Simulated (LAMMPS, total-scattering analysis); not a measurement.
## A molecular-dynamics model of Co35Al65 and its diffraction

The run below follows Co35Al65 down in temperature and asks what total scattering would show at each stop.

Method: classical molecular dynamics (LAMMPS) with the EAM Co-Al potential (Vailhe and Farkas, J. Mater. Res. 12, 2559 (1997)). Composition: Co 35.0, Al 65.0 atom %; 600 atoms.

## The run

The step of 2 fs has to resolve the fastest vibration, that of the lightest atoms and stiffest bonds. The random start is relaxed with capped moves and melted at fixed volume, so that it is forgotten as far as a few ps allow.

Contents of in.lmp:

```
# melt and quench of Co35Al65
units metal
atom_style atomic
boundary p p p
region box block 0 21.5565 0 21.5565 0 21.5565
create_box 2 box
mass 1 58.9332   # Co
mass 2 26.9815   # Al
create_atoms 1 random 210 4203 NULL overlap 1.84 maxtry 2000
create_atoms 2 random 390 4210 NULL overlap 1.84 maxtry 2000
pair_style eam/alloy
pair_coeff * * CoAl.eam.alloy Co Al
neigh_modify delay 0 every 1 check yes
thermo_style custom step time temp pe press density
thermo_modify norm yes
timestep 0.002
thermo 100
minimize 1e-4 1e-4 200 2000
reset_timestep 0
velocity all create 2390 4204 mom yes dist gaussian
fix lim all nve/limit 0.05
fix lan all langevin 2390 2390 0.2 4205 zero yes
thermo 500
run 1000 post no
unfix lim
unfix lan
thermo 1333
fix md all nvt temp 2390 2390 0.2
run 4000 post no
unfix md
thermo 810
fix md all npt temp 2390 1580 0.2 iso 0 0 2
run 4050 post no
unfix md
thermo 1250
fix md all npt temp 1580 1580 0.2 iso 0 0 2
run 2500 post no
unfix md
print "== production at 1580 K"
dump d all custom 200 s0.traj id type xu yu zu
dump_modify d sort id format float %.3f
thermo 100
fix md all npt temp 1580 1580 0.2 iso 0 0 2
run 4000 post no
unfix md
undump d
[... 1 more blocks of the same form, at 1090 K ...]
thermo 790
fix md all npt temp 1090 300 0.2 iso 0 0 2
run 3950 post no
unfix md
thermo 1250
fix md all npt temp 300 300 0.2 iso 0 0 2
run 2500 post no
unfix md
print "== production at 300 K"
dump d all custom 200 s2.traj id type xu yu zu
dump_modify d sort id format float %.3f
thermo 100
fix md all npt temp 300 300 0.2 iso 0 0 2
run 4000 post no
unfix md
undump d
```

```console
$ lmp -in in.lmp -log none -nocite
```

```text
[a thinned log: between the lines shown up to 5 are left out unmarked, longer gaps are marked]
LAMMPS (22 Jul 2025 - Update 4)
Created orthogonal box = (0 0 0) to (21.5565 21.5565 21.5565)
Created 210 atoms
Created 390 atoms
   Step          Time           Temp          PotEng         Press         Density
         0   0              0             -2.2845635      350075.3       3.7960002
        81   0.162          0             -3.8943201     -83109.122      3.7960002
Loop time of 0.112895 s on 1 MPI rank(s) for 81 steps with 600 atoms
Minimization stats:
  Stopping criterion = energy tolerance
  Energy initial, next-to-last, final =
     -2.28456353327498  -3.89394049348607  -3.89432014556173
  Force two-norm initial, final = 252.6097 1.7146802
  Iterations, force evaluations = 81 90
       500   1              2178.1813     -3.6005975      8544.4244      3.7960002
[... 7 lines left out ...]
      5000   10             2211.4107     -3.5870248      5957.4558      3.7960002
[... 7 lines left out ...]
      8910   17.82          1568.3659     -3.7252304      9605.8687      4.0123031
[... 8 lines left out ...]
== production at 1580 K (one thermo line in eight is kept)
[... 6 lines left out ...]
     15500   31             1558.1821     -3.7301647     -4286.0491      3.9584473
[... 7 lines left out ...]
     17640   35.28          1233.3352     -3.8210687      3975.5535      4.1777261
[... 8 lines left out ...]
== production at 1090 K (one thermo line in eight is kept)
[... 6 lines left out ...]
     24500   49             1101.421      -3.843739       633.19539      4.19577
[... 7 lines left out ...]
     28440   56.88          336.01742     -3.9977337      1591.4238      4.4852594
[... 6 lines left out ...]
     30950   61.9           288.37264     -4.0040103      1167.9299      4.4815072
Loop time of 3.02249 s on 1 MPI rank(s) for 2500 steps with 600 atoms
== production at 300 K (one thermo line in eight is kept)
   Step          Time           Temp          PotEng         Press         Density
     30950   61.9           288.37264     -4.0040103      1167.9299      4.4815072
     31700   63.4           279.32362     -4.0037794      3928.0591      4.491721
     32500   65             315.99644     -4.0029844     -1237.0492      4.4727274
     33300   66.6           301.658       -4.0035963      147.34473      4.4679931
     34100   68.2           296.80612     -4.0036335     -2465.5512      4.4740372
     34900   69.8           290.9163      -4.0029528     -4709.6416      4.4562783
Loop time of 4.83989 s on 1 MPI rank(s) for 4000 steps with 600 atoms
```

Time and hardware: 42 s on 1 thread of Intel(R) Xeon(R) Platinum 8259CL CPU @ 2.50GHz (Skylake/Cascade Lake), with other jobs on the host, peak memory 0.1 GiB.

## Analysis

The totals are in Faber–Ziman form. Below 4 Å⁻¹ the partials are summed on the cell's own reciprocal vectors (from 0.30 Å⁻¹) and folded with a Gaussian of σ = 0.07 Å⁻¹; above it they are transforms of g(r) out to 10.5 Å, tapered over the last 40 %. X-rays take neutral-atom form factors, neutrons coherent lengths (Co 2.49, Al 3.449 fm). G(r) = 4πrρ₀[g(r) − 1] carries the resolution of a Lorch-windowed transform up to 25 Å⁻¹. The patterns are simulated, not measured. An empirical potential describes the real material only near what it was fitted to; melting points and liquid densities can be off by several percent. Each stop is averaged over 20 frames.

| T (K) | state | density (g/cm³) | first clear X-ray maximum (Å⁻¹) | its height (X-ray) | first clear neutron maximum (Å⁻¹) | its height (neutron) | Co–Al (Å) | Al around Co | Co–Co (Å) | held | D over the elements, rough (10⁻⁹ m²/s) |
| --- | --- | --- | --- | --- | --- | --- | --- | --- | --- | --- | --- |
| 1580 | liquid | 3.983 | 2.96 | 2.22 | 2.92 | 2.04 | 2.44 | 7.67 | 2.47 | pressure | 8 to 8.3 |
| 1090 | liquid | 4.190 | 2.96 | 2.64 | 2.93 | 2.46 | 2.46 | 8.17 | 2.53 | pressure | 2 to 2 |
| 300 | rigid | 4.476 | 3.04 | 3.74 | 3.03 | 3.20 | 2.49 | 7.95 | 2.53 | pressure | - |

X-ray S(Q):

```csv
Q (Å⁻¹),1580 K,1090 K,300 K
0.8,0.19,0.17,0.11
1.1,0.26,0.30,0.28
1.4,0.20,0.19,0.19
1.7,0.18,0.13,0.06
2.0,0.20,0.14,0.06
2.3,0.38,0.23,0.05
2.6,1.10,0.88,0.45
2.9,2.16,2.55,2.75
3.2,1.62,1.86,2.31
3.5,0.99,0.91,0.79
3.8,0.75,0.68,0.49
4.1,0.70,0.63,0.52
4.4,0.74,0.66,0.49
4.7,0.86,0.85,0.75
5.0,1.03,1.10,1.21
5.3,1.17,1.22,1.40
5.6,1.18,1.22,1.29
5.9,1.11,1.14,1.21
6.2,1.01,0.98,1.00
6.5,0.93,0.88,0.74
6.8,0.90,0.86,0.70
7.1,0.92,0.90,0.81
7.4,0.97,0.98,1.01
7.7,1.03,1.06,1.19
8.0,1.05,1.09,1.21
8.3,1.05,1.06,1.11
8.6,1.03,1.03,1.00
8.9,1.00,0.98,0.94
```

At 300 K the maxima of S(Q), Q in Å⁻¹ (height), are X-ray: 3.04 (3.74), 5.27 (1.41), 7.89 (1.22), 10.49 (1.11); neutron: 3.03 (3.20), 5.15 (1.35), 7.74 (1.15), 10.28 (1.05). Its shells:

```
 pair  first peak (Å)  g there  first minimum (Å)  g there                    neighbours  X-ray weight (f = Z)  neutron weight
Co–Al            2.49      6.1               3.30     0.22  7.9 Al per Co, 4.3 Co per Al                  0.50            0.40
Co–Co            2.53      4.2               3.48     0.35                           3.8                  0.28            0.08
Al–Al            2.73      3.7               3.60     0.57                           8.7                  0.22            0.52
```

Bonded neighbours (only these pairs count: cutoffs Co–Co 3.48 Å, Co–Al 3.3 Å, Al–Al 3.6 Å): Co: 9 0.7 %, 10 8.2 %, 11 30 %, 12 42 %, 13 18 %, 14 1.8 %; Al: 10 1.2 %, 11 7.4 %, 12 27 %, 13 34 %, 14 23 %, 15 6.3 %, 16 0.7 %. For Co–Co and Al–Al g doesn't fall to zero at the cutoff, so those shares hang on where it is put. Bond angles peak at 58°. These counts come from 4 frames.

The tapered transform alone would put 3.17 at the X-ray maximum of 3.04 Å⁻¹, where the reciprocal vectors give 3.74: a cut in r lowers sharp peaks, which is why the direct sum is used there.

**Reading.** From 1580 to 300 K the sample goes from a liquid to rigid on the time of the run, and the density goes from 3.983 to 4.476 g/cm³. The first Co–Al shell holds 7.9 Al at 2.49 Å. The first Co–Co shell holds 3.8 Co at 2.53 Å. In Bhatia–Thornton form S_CC/(c₁c₂) peaks at 2.20 Å⁻¹ with 1.96, the mark of chemical order: unlike neighbours are preferred. With 12.5 neighbours, Q₁r₁ = 7.7 (Q₁ = 3.04 Å⁻¹, r₁ = 2.53 Å from G(r)) and Q₂/Q₁ = 1.74 this is dense packing: simple liquids give about 7.7 and 1.85. The quench is many orders of magnitude faster than melt spinning, so the glass is little relaxed, and a real sample of this composition would mostly crystallise.

[Logs are printed without paths, hosts, clocks, repeated set-up lines and the standing remarks that a program may print on its own settings, such as how far it seeks lower states.]
